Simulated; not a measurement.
**One crystal, many levels of theory: MoS2/WS2 (heterobilayer)**

What gap does each level of theory give for MoS2/WS2 (heterobilayer), and in what time?

Program: an electronic-structure code. Level of theory: density functionals, hybrids and G0W0, plane waves, PAW. Results are calculated unless marked as measured.

### 1. Set-up

The cell holds 6 atoms: 1 Mo, 4 S and 1 W. Its edges and angles: a = 3.116 Å, b = 3.116 Å, c = 41.200 Å, α = 90.0°, β = 90.0°, γ = 120.0°. Regions: layer 1 (MoS2), 3 atoms (1 Mo and 2 S); layer 2 (WS2), 3 atoms (1 W and 2 S). Vacuum lies along c.

The structure was relaxed with PBEsol-D3(BJ). The runs that relaxed it are not among those shown. Spin-orbit coupling is left out unless a step names it. The default PAW set here is soft_1. Its files were made with PBE; for other functionals the partial waves and projectors stay those of PBE. The Coulomb interaction is cut off across the vacuum.

### 2. PBEsol on the 9×9×1 mesh

Levels along a band path and on the mesh show where this functional puts the band edges.

This step: DFT, PBEsol, plane waves, PAW.

input.yaml reads:

```yaml
crystal:
  lattice:
    - [3.1163843718, 0.0, 0.0]
    - [-1.5581921859, 2.6988680339, 0.0]
    - [0.0, 0.0, 41.2]
  atoms:
    - { symbol: Mo, position: [0.3333333333, 0.6666666667, 0.4284835154] }
    - { symbol: S, position: [0.6666666667, 0.3333333333, 0.4664004256] }
    - { symbol: S, position: [0.6666666667, 0.3333333333, 0.3905485319] }
    - { symbol: W, position: [0.6666666667, 0.3333333333, 0.5712424273] }
    - { symbol: S, position: [0.3333333333, 0.6666666667, 0.6094514681] }
    - { symbol: S, position: [0.3333333333, 0.6666666667, 0.5330469004] }
  periodic: [true, true, false]
kpoints:
  mp_grid: { grid: [9, 9, 1] }
  band_path:
    path:
      - [0, 0, 0]
      - [0.5, 0, 0]
      - [0.3333333333333, 0.3333333333333, 0]
      - [0, 0, 0]
    npoints: 10
hamiltonian:
  xc: pbesol
  pseudopotentials: { kind: paw, paw: { folder: "./paw" } }
scf:
  occupations: { method: fermi_dirac, width: 0.02 }
  n_extra_bands: 6
output:
  eigenvalues: true
  write_density: true
  write_potential: true
  elf: true
  volumetric_format: npy
```

Run with:

```bash
dft run input.yaml --threads 3 --pin off --max-ram 92160MiB --backend cuda --events-out ev --progress --plain --runs-dir out --devices 1 --max-vram 13GiB
```

Numbers of over 12 decimals in the logs are rounded to 6 here.

Output:

```text
Warning: <dir> the record states the generating functional pbe (its physics header spells it `PBE`), which answers neither for hamiltonian.xc's functional nor for the pbesol family's — results may be inconsistent (PPs are generated against a specific XC)
Warning: <dir> the record states the generating functional pbe (its physics header spells it `PBE`), which answers neither for hamiltonian.xc's functional nor for the pbesol family's — results may be inconsistent (PPs are generated against a specific XC)
Warning: <dir> the record states the generating functional pbe (its physics header spells it `PBE`), which answers neither for hamiltonian.xc's functional nor for the pbesol family's — results may be inconsistent (PPs are generated against a specific XC)
scf.n_extra_bands = 6 over 26 filled bands (N_el = 52.0): the run solves 32 bands
GPUs: using 1 of 1 available (devices: 1).
Engine: dft, x86_64-unknown-linux-gnu
Pseudopotentials: kind: paw
Pseudopotential: Mo, paw, valence charge 14, recommended cutoff 420 eV (normal), <dir>
Pseudopotential: S, paw, valence charge 6, recommended cutoff 420 eV (normal), <dir>
Pseudopotential: W, paw, valence charge 14, recommended cutoff 420 eV (normal), <dir>
Functional definition: PBEsol
  exchange = pbesol_x
  correlation = pbesol_c
device memory: the entry about to start is reckoned to put 3.0 GiB on a device that reports 61.1 GiB free (of which the cap on the GPU budget leaves the run 13.0 GiB)
GPU FFT provider: cuFFT
GPU libraries: cuBLAS 13.8.2, cuFFT 12.4.0, cuSOLVER 12.3.4
Crystal: 6 atoms, lattice volume = 346.521 Å³
Basis set: ecut = 420 eV, 6725 PW (Γ)
Bands: 32, of which v1, the nominal top of the filled ones, is band 26 counted from 1 (25 counted from 0)
Symmetry: 6 space group operations
Space group: P3m1 (ITA 156), of the structure as read, at distance tolerance 7.0e-5 Å
k-points: 12 of 81 (time reversal used)
Non-local potential: Mo, projectors of the file, l = 0: 3, l = 1: 2, l = 2: 2, l = 3: 1
Non-local potential: S, projectors of the file, l = 0: 2, l = 1: 2, l = 2: 1
Non-local potential: W, projectors of the file, l = 0: 3, l = 1: 2, l = 2: 2, l = 3: 1
PAW form: soft (Blöchl's): semilocal exchange-correlation on the pseudo side does not see the compensation charge
PAW frozen core: Mo, regenerated for the run's functional, and the local potential with it (the file was generated under x = pbe(κ = 0.804, μ = 0.219515), c = pbe(β = 0.066725))
PAW frozen core: S, regenerated for the run's functional, and the local potential with it (the file was generated under x = pbe(κ = 0.804, μ = 0.219515), c = pbe(β = 0.066725))
PAW frozen core: W, regenerated for the run's functional, and the local potential with it (the file was generated under x = pbe(κ = 0.804, μ = 0.219515), c = pbe(β = 0.066725))
PAW one-centre angular grid: Mo, 590 points (default); XC on 64 Gauss nodes
PAW one-centre angular grid: S, 110 points (default); XC on 64 Gauss nodes
PAW one-centre angular grid: W, 590 points (default); XC on 64 Gauss nodes
Initial wavefunctions: pseudopotential atomic-orbital guess
GPU buffer pool allocated for 165888 grid points (all kernels)
GPU transforms: local potential and band sums: pruned to the plane-wave sphere, on 24×24×288
Functional: x = pbesol(κ = 0.804, μ = 0.123457), c = pbesol(β = 0.046)
SCF iter   1: F=—  HF=-18702.022077 eV  |F-HF|=—  |Δ(HF+E_count)|=         —  Δρ=3.76e-2  dr2=6.79e0  ethr=3.10e-3  ⟨swp⟩=19.1  Hψ=3602  notcnv=0
preconditioner: auto → Resta (q_TF=auto, 1.989 Å⁻¹)  ε∞=2.9  [insulator: Δε(μ)=1.044 eV  Ē_g=8.797 eV  σ=0.020 eV  W_gap=1.00  n_scr=26 (ndim 8)  ℏωp=12.0 eV  f_vac=0.688  D(μ)=0.00/eV (n_scr^D=0)  ε∞_Penn≈2.9  vacuum switching on, ρ_ref=5.6e-3 e/Å³]
SCF iter   2: F=—  HF=-18700.825210 eV  |F-HF|=—  |Δ(HF+E_count)|=    1.20e0  Δρ=2.07e-2  dr2=4.19e0  ethr=3.10e-3  ⟨swp⟩=4.6  Hψ=1131  notcnv=0  defer=12
preconditioner: auto → LDOS  [insulator: Δε(μ)=0.095 eV  Ē_g=8.097 eV  σ=0.020 eV  W_gap=0.82  n_scr=26 (ndim 8)  ℏωp=12.0 eV  f_vac=0.689  D(μ)=0.27/eV (n_scr^D=4)  ε∞_Penn≈3.2  β→1.0]
SCF iter   3: F=—  HF=-18700.587235 eV  |F-HF|=—  |Δ(HF+E_count)|=   2.38e-1  Δρ=1.23e-2  dr2=2.36e0  ethr=3.10e-3  ⟨swp⟩=5.1  Hψ=1060  notcnv=0  defer=12
SCF iter   4: F=—  HF=-18700.442907 eV  |F-HF|=—  |Δ(HF+E_count)|=   1.44e-1  Δρ=8.17e-3  dr2=2.50e0  ethr=3.10e-3  ⟨swp⟩=4.3  Hψ=774  notcnv=0  defer=12
SCF iter   5: F=—  HF=-18700.223235 eV  |F-HF|=—  |Δ(HF+E_count)|=   2.20e-1  Δρ=3.32e-3  dr2=1.13e-1  ethr=3.10e-3  ⟨swp⟩=3.8  Hψ=649  notcnv=0
SCF iter   6: F=—  HF=-18700.245645 eV  |F-HF|=—  |Δ(HF+E_count)|=   2.24e-2  Δρ=3.20e-3  dr2=2.16e-1  ethr=2.17e-4  ⟨swp⟩=4.2  Hψ=916  notcnv=0  defer=24
SCF iter   7: F=—  HF=-18700.226858 eV  |F-HF|=—  |Δ(HF+E_count)|=   1.88e-2  Δρ=1.54e-3  dr2=5.39e-2  ethr=2.17e-4  ⟨swp⟩=5.3  Hψ=1293  notcnv=0
SCF iter   8: F=—  HF=-18700.220990 eV  |F-HF|=—  |Δ(HF+E_count)|=   5.87e-3  Δρ=6.93e-4  dr2=6.68e-3  ethr=1.04e-4  ⟨swp⟩=4.2  Hψ=712  notcnv=0
SCF iter   9: F=—  HF=-18700.220163 eV  |F-HF|=—  |Δ(HF+E_count)|=   8.27e-4  Δρ=2.21e-4  dr2=2.41e-4  ethr=1.28e-5  ⟨swp⟩=3.2  Hψ=857  notcnv=0
SCF iter  10: F=—  HF=-18700.220189 eV  |F-HF|=—  |Δ(HF+E_count)|=   2.63e-5  Δρ=9.32e-5  dr2=3.31e-5  ethr=4.63e-7  ⟨swp⟩=3.7  Hψ=978  notcnv=0  defer=4
SCF iter  11: F=—  HF=-18700.220521 eV  |F-HF|=—  |Δ(HF+E_count)|=   3.32e-4  Δρ=2.97e-5  dr2=1.05e-5  ethr=6.36e-8  ⟨swp⟩=3.1  Hψ=795  notcnv=0  defer=4
SCF iter  12: F=—  HF=-18700.220520 eV  |F-HF|=—  |Δ(HF+E_count)|=   1.18e-6  Δρ=9.08e-6  dr2=6.60e-7  ethr=2.03e-8  ⟨swp⟩=2.9  Hψ=708  notcnv=0  defer=4
SCF iter  13: F=—  HF=-18700.220520 eV  |F-HF|=—  |Δ(HF+E_count)|=   4.19e-8  Δρ=4.37e-6  dr2=4.20e-7  ethr=1.27e-9  ⟨swp⟩=3.6  Hψ=839  notcnv=0  defer=4
SCF iter  14: F=—  HF=-18700.220520 eV  |F-HF|=—  |Δ(HF+E_count)|=   6.36e-9  Δρ=2.96e-6  dr2=1.49e-7  ethr=8.08e-10  ⟨swp⟩=3.0  Hψ=643  notcnv=0  defer=4
SCF iter  15: F=-18700.220520 eV  HF=-18700.220520 eV  |F-HF|=4.50e-8  |Δ(HF+E_count)|=   6.75e-9  Δρ=1.30e-6  dr2=4.87e-8  ethr=1.92e-10  ⟨swp⟩=9.6  Hψ=1306  notcnv=0
SCF 1 converged in 15 iterations: F = -18700.220520 eV  dr2 = 4.87e-8
[...]
device memory: the entry about to start is reckoned to put 3.9 GiB on a device that reports 54.3 GiB free (of which the cap on the GPU budget leaves the run 13.0 GiB)
NSCF: frozen V_eff on 31 k-points
WARN: The output density's exchange-correlation potential varies sharply where the density is thin. Do not read a vacuum level from v_tot or v_xc, or from such a field of the output density. On a cell that repeats whose density bears no net charge and no dipole along the vacuum's axis use v_es (v_loc + v_h of the components); under efield.dipole_correction with no amplitude use v_es + v_field, which holds any externa [...]
SCF converged after 15 iterations
Free energy (F): -18700.220520 eV
Harris-Foulkes:  -18700.220520 eV  (|F-HF|=4.50e-8)
Internal energy: -18700.220520 eV  (E = F + TS)
E sigma→0 (E₀):  -18700.220520 eV
Fermi energy:    -4.680051 eV
--- Per-component energies (eV) ---
  E_band       = -1200.479747
  E_kinetic    = 1273.131213
  E_local      = -196547.632446  (includes V_loc(G=0)·N_el)
  E_nonlocal   = 266.173106
  E_hartree    = 97478.106530
  E_xc         = -796.186336
  E_vxc        = -784.678267  (∫ρ·V_xc dr)
  E_paw        = -13974.555010  (= ΣΔE_a)
  E_vpaw       = -363.671006  (= ΣTr[D̂ρ^β])
  E_aug_tail   = 0.000194  (compensation charges beyond the density's cutoff)
  E_ewald      = 93600.063273
  E_core_change = 0.678955  (= ΣΔE_core)
  E_smearing   = -0.000000  (= −TS)
  E_closure    = 0.000000  (closes the sum)
  Σ components = -18700.220520   (vs F -18700.220520, Δ=0.00e0)
--- Band table (eV; the first three rows and the last of 12) ---
  k-point 0: bands = [... 22 lower, -7.2437, -7.2437, -6.2355, -5.2400, -2.9896, -2.9896, -2.7684, -2.7684, ... 2 higher]
  k-point 1: bands = [... 22 lower, -7.2082, -6.8005, -6.2578, -5.5922, -3.1959, -3.1485, -2.9889, -2.9428, ... 2 higher]
  k-point 2: bands = [... 22 lower, -7.4691, -7.0089, -6.6017, -6.4972, -3.7639, -3.3773, -3.2893, -3.0043, ... 2 higher]
  k-point 11: bands = [... 22 lower, -8.0957, -8.0917, -5.9677, -5.7251, -4.0223, -3.6655, -3.2101, -2.2881, ... 2 higher]
```

It took 17 s on 1 × NVIDIA H100 80GB HBM3 (shared by 6 runs) with 3 threads of AMD EPYC 7R13 (Zen 3), shared host; peak memory 1 GiB; 7.8 s of CPU time.

Reading the cycles: dr2 is the Hartree energy of the density residual (eV), the measure of convergence; HF is the Harris–Foulkes estimate of the energy, which meets the free energy F at convergence.

This step gave:

- filled bands: 26
- gap: 1.080 eV
- valence top at: Γ
- conduction bottom at: k = (0.167, 0.167, 0.000)
- least direct gap: 1.703 eV
- cell height: 41.20 Å
- thickness between outer atoms: 9.019 Å
- ionisation potential (top face): 5.214 eV
- electron affinity (top face): 4.134 eV

Over mesh and path the gap is 1.080 eV, from k = Γ to k = (0.167, 0.167, 0.000). The least direct gap found is 1.703 eV, at k = (0.333, 0.333, 0.000). On the 9×9×1 mesh alone the same run gives 1.170 eV, so that mesh misses an edge of PBEsol: 1.170 − 1.080 = +0.090 eV. The program's warnings for this run: pseudo functional mismatch; xc potential rough in thin density.

### 3. PBEsol+SOC on the 9×9×1 mesh

This run has two-component orbitals with spin-orbit coupling.

This step: DFT, PBEsol with spin-orbit coupling, plane waves, PAW.

input.yaml, the sections that differ from step 2:

```yaml
kpoints:
  mp_grid: { grid: [9, 9, 1] }
  band_path:
    path:
      - [0.0, 0.0, 0.0]
      - [0.5, 0.0, 0.0]
      - [0.3333333333, 0.3333333333, 0.0]
      - [0.1666666667, 0.1666666667, 0.0]
    npoints: 1
hamiltonian:
  xc: pbesol
  pseudopotentials: { kind: paw_fr, paw: { folder: "./paw" } }
scf:
  occupations: { method: fermi_dirac, width: 0.02 }
  n_extra_bands: 12
magnetization:
  noncollinear: true
  spin_orbit: true
# crystal, output: as in step 2
```

Output:

```text
[...]
GPUs: using 1 of 1 available (devices: 1).
[...]
non-collinear run that drives no moment, with spin-orbit: no starting moment large enough to seed its density (crystal.atoms[].spin), no starting occupations that ask for one, no magnetisation constraint and no magnetic field, so the semilocal B_xc is pinned to zero
[...]
GPU FFT provider: cuFFT
GPU libraries: cuBLAS 13.8.2, cuFFT 12.4.0, cuSOLVER 12.3.4
Crystal: 6 atoms, lattice volume = 346.521 Å³
Basis set: ecut = 420 eV, 6725 PW (Γ)
Bands: 64, of which v1, the nominal top of the filled ones, is band 52 counted from 1 (51 counted from 0)
Symmetry: 6 space group operations + 6 with time reversal
[...]
k-points: 12 of 81 (time reversal used)
Projection manifold: j_resolved (fully-relativistic pseudo-atomic orbitals)
[...]
GPU buffer pool allocated for 165888 grid points (all kernels)
[...]
site 1: m = (+0.0000, +0.0000, +0.0000) μB, |m| = 0.0000 μB  (R = 0.98 Å)
  site 2: m = (+0.0000, +0.0000, +0.0000) μB, |m| = 0.0000 μB  (R = 0.98 Å)
  site 3: m = (+0.0000, +0.0000, +0.0000) μB, |m| = 0.0000 μB  (R = 0.99 Å)
  site 4: m = (+0.0000, +0.0000, +0.0000) μB, |m| = 0.0000 μB  (R = 0.99 Å)
  site 5: m = (+0.0000, +0.0000, +0.0000) μB, |m| = 0.0000 μB  (R = 0.99 Å)
Free energy (F): -18725.512393 eV
[...]
Internal energy: -18725.512393 eV  (E = F + TS)
E sigma→0 (E₀):  -18725.512393 eV
Fermi energy:    -4.681277 eV
[...]
--- Band table (eV; the first three rows and the last of 12) ---
  k-point 0: bands = [... 48 lower, -6.2132, -6.2132, -5.2276, -5.2276, -3.0300, -3.0300, -2.9543, -2.9543, ... 8 higher]
  k-point 1: bands = [... 48 lower, -6.2450, -6.2383, -5.5852, -5.5778, -3.2192, -3.1957, -3.1554, -3.1434, ... 8 higher]
  k-point 2: bands = [... 48 lower, -6.5945, -6.5911, -6.4819, -6.4775, -3.7841, -3.7610, -3.3931, -3.3765, ... 8 higher]
  k-point 11: bands = [... 48 lower, -6.0213, -5.9973, -5.8152, -5.5350, -4.0253, -4.0239, -3.7315, -3.6704, ... 8 higher]
[key lines of the parts left out:]
SCF converged after 12 iterations
Magnetization: |M| = 0.0000 μB,  M = (+0.0000, +0.0000, +0.0000) μB
```

Run time: 20 s. Hardware: 1 × NVIDIA H100 80GB HBM3 (shared by 6 runs) with 3 threads; peak memory 1.2 GiB.

Numbers from this step:

```
gap                             : 1.039 eV
valence top at                  : Γ
conduction bottom at            : k = (0.167, 0.167, 0.000)
least direct gap                : 1.510 eV
cell height                     : 41.20 Å
thickness between outer atoms   : 9.019 Å
ionisation potential (top face) : 5.201 eV
electron affinity (top face)    : 4.162 eV
```

Over mesh and listed points the gap is 1.039 eV, from k = Γ to k = (0.167, 0.167, 0.000). The least direct gap found is 1.510 eV, at k = (0.333, 0.333, 0.000). On the 9×9×1 mesh alone the same run gives 1.133 eV, so that mesh misses an edge of PBEsol+SOC: 1.133 − 1.039 = +0.094 eV. PBEsol+SOC against PBEsol: 1.039 − 1.080 = −0.041 eV, with the same mesh, set of files (read in its fully relativistic form for the spin-orbit run) and cutoff, and both edges at the same k points. The spin-orbit run sees mesh and listed points alone, so its gap is an upper bound: the coupling can move an edge off these points, the more so as this crystal has no centre of inversion, and the change over the zone, its sign included where it is small, is not known. The program's warnings for this run: pseudo functional mismatch; xc potential rough in thin density.

### 4. HSE06 on the 9×9×1 mesh

HSE06 mixes in a quarter of exact exchange at short range.

This step: DFT, HSE06, plane waves, PAW.

input.yaml, the sections that differ from step 3:

```yaml
hamiltonian:
  xc: hse06
  pseudopotentials: { kind: paw, paw: { folder: "./paw" } }
scf:
  occupations: { method: fixed }
  n_extra_bands: 6
output:
  eigenvalues: true
# crystal, kpoints: as in step 3
# magnetization: removed
```

Output:

```text
[...]
GPUs: using 1 of 1 available (devices: 1).
[...]
davidson cushion auto → on  (no smearing: the cushion is to keep the highest requested band from converging to the state above it; pin scf.eigensolver.cushion to override)
[...]
GPU FFT provider: cuFFT
GPU libraries: cuBLAS 13.8.2, cuFFT 12.4.0, cuSOLVER 12.3.4
Crystal: 6 atoms, lattice volume = 346.521 Å³
Basis set: ecut = 420 eV, 6725 PW (Γ)
[...]
k-point 0: bands = [... 22 lower, -7.8222, -7.8222, -6.6794, -5.6206, -2.6489, -2.6489, -2.4441, -2.4441, ... 2 higher]
  k-point 1: bands = [... 22 lower, -7.8328, -7.4276, -6.7211, -6.0054, -2.8899, -2.8120, -2.6981, -2.6297, ... 2 higher]
  k-point 2: bands = [... 22 lower, -8.1649, -7.6779, -7.1170, -6.9819, -3.5124, -3.1243, -2.9925, -2.7085, ... 2 higher]
  k-point 11: bands = [... 22 lower, -8.9081, -8.8980, -6.3493, -6.0761, -3.9171, -3.4884, -2.8038, -1.8101, ... 2 higher]
  the weakly bound empty levels are not read free of the cell's end (exact_exchange)
[key lines of the parts left out:]
Free energy (F): -18960.221203 eV
Fermi energy:    -5.620645 eV
```

Wall time 59 s (1 × NVIDIA H100 80GB HBM3 (shared by 6 runs) with 3 threads); peak memory 1.9 GiB; 61 s of CPU time.

This step gave:

* gap: 1.679 eV
* valence top at: Γ
* conduction bottom at: k = (0.167, 0.167, 0.000)
* least direct gap: 2.159 eV
* ionisation potential (top face): 5.599 eV
* electron affinity (top face): 3.920 eV
* exact-exchange fraction: 0.25

Over mesh and listed points the gap is 1.679 eV, from k = Γ to k = (0.167, 0.167, 0.000). The least direct gap found is 2.159 eV, at k = (0.333, 0.333, 0.000). On the 9×9×1 mesh alone the same run gives 1.704 eV, so that mesh misses an edge of HSE06: 1.704 − 1.679 = +0.025 eV. HSE06 against PBEsol: 1.679 − 1.080 = +0.599 eV, with the same mesh, files and cutoff, and both edges at the same k points. The program's warnings for this run: metallic iterate.

### 5. G0W0@PBEsol, 9×9×1 mesh, 671 empty bands, screening to 90 eV

G0W0 replaces the xc potential by a self-energy built once from the orbitals of the start. Levels are corrected in the window of bands that the input names, at points of the mesh.

This step: G0W0 on PBEsol, plane waves, PAW.

input.yaml: that of step 4 with these lines changed.

```diff
@@ -15,11 +15,4 @@
   mp_grid: { grid: [9, 9, 1] }
-  band_path:
-    path:
-      - [0.0, 0.0, 0.0]
-      - [0.5, 0.0, 0.0]
-      - [0.3333333333, 0.3333333333, 0.0]
-      - [0.1666666667, 0.1666666667, 0.0]
-    npoints: 1
 hamiltonian:
-  xc: hse06
+  xc: pbesol
   pseudopotentials: { kind: paw, paw: { folder: "./paw" } }
@@ -27,4 +20,8 @@
   occupations: { method: fixed }
-  n_extra_bands: 6
-output:
-  eigenvalues: true
+  convergence: { dr2_threshold: 1.0e-10 }
+gw:
+  n_empty_bands: 671
+  ecut_chi: 90.0
+  qp_bands: [v2, c2]
+  qp_kpoints: band_edges
+  screening: { model: contour_deformation }
```

Output:

```text
[...]
GPUs: using 1 of 1 available (devices: 1).
[...]
GPU FFT provider: cuFFT
GPU libraries: cuBLAS 13.8.2, cuFFT 12.4.0, cuSOLVER 12.3.4
Crystal: 6 atoms, lattice volume = 346.521 Å³
Basis set: ecut = 420 eV, 6725 PW (Γ)
Bands: 32, of which v1, the nominal top of the filled ones, is band 26 counted from 1 (25 counted from 0)
Symmetry: 6 space group operations
[...]
2    28     -3.3774   -14.3820    -3.9540   -18.9374  0.7293    -2.7671    -2.7760  root
[...]
11    25     -5.9677   -19.0157     0.4593   -18.6105  0.7381    -5.9137    -5.9137  root
    11    26     -5.7250   -18.9259     0.4523   -18.4142  0.7499    -5.7844    -5.7843  root
    11    27     -4.0224   -16.1741    -3.7886   -20.6788  0.7324    -3.2960    -3.3065  root
    11    28     -3.6654   -15.8514    -3.6902   -20.1356  0.7522    -3.0651    -3.0714  root
[key lines of the parts left out:]
SCF converged after 17 iterations
Free energy (F): -18700.220520 eV
Fermi energy:    -5.239922 eV
```

Wall time 1.7 min (1 × NVIDIA H100 80GB HBM3 (shared by 6 runs) with 3 threads); peak memory 3.2 GiB; 2.2 min of CPU time.

This step gave:

```
bands summed                                    : 697
plane waves in the screening matrix             : 717
G0W0 gap over the corrected points              : 1.818 eV
k of the valence top                            : 0, 0, 0
k of the conduction bottom                      : 0.1111, 0.2222, 0
starting gap on the mesh                        : 1.170 eV
Z at the valence top                            : 0.7461
Z at the conduction bottom                      : 0.7464
least direct G0W0 gap over the corrected points : 2.478 eV
```

Over 10 of 12 irreducible mesh points the G0W0 gap is 1.818 eV, from k = Γ to k = (0.111, 0.222, 0.000). The PBEsol gap of this run on the mesh is 1.170 eV. The two states that bound the G0W0 gap lie that far apart at the start, so the correction of the gap is 1.818 − 1.170 = +0.648 eV. The program's warnings for this run: eigensolver not converged; pseudo functional mismatch.

(Part 1 of 2 ends here.)

[Paths, hosts, dates, memory and timing lines, banners, echoed tables and standing remarks are left out of the program output.]

[Logs are printed without paths, hosts, clocks, repeated set-up lines and the standing remarks that a program may print on its own settings, such as how far it seeks lower states.]

[Runs of the session that timed out or met a known fault of the program may be left out.]

[Cells called generated may have been cut or substituted from an entry of the Crystallography Open Database or the Materials Project.]

[Hosts, paths, dates, database ids (printed as entryN), source tags and the programs' standing remarks are cut or masked in the printed files.]
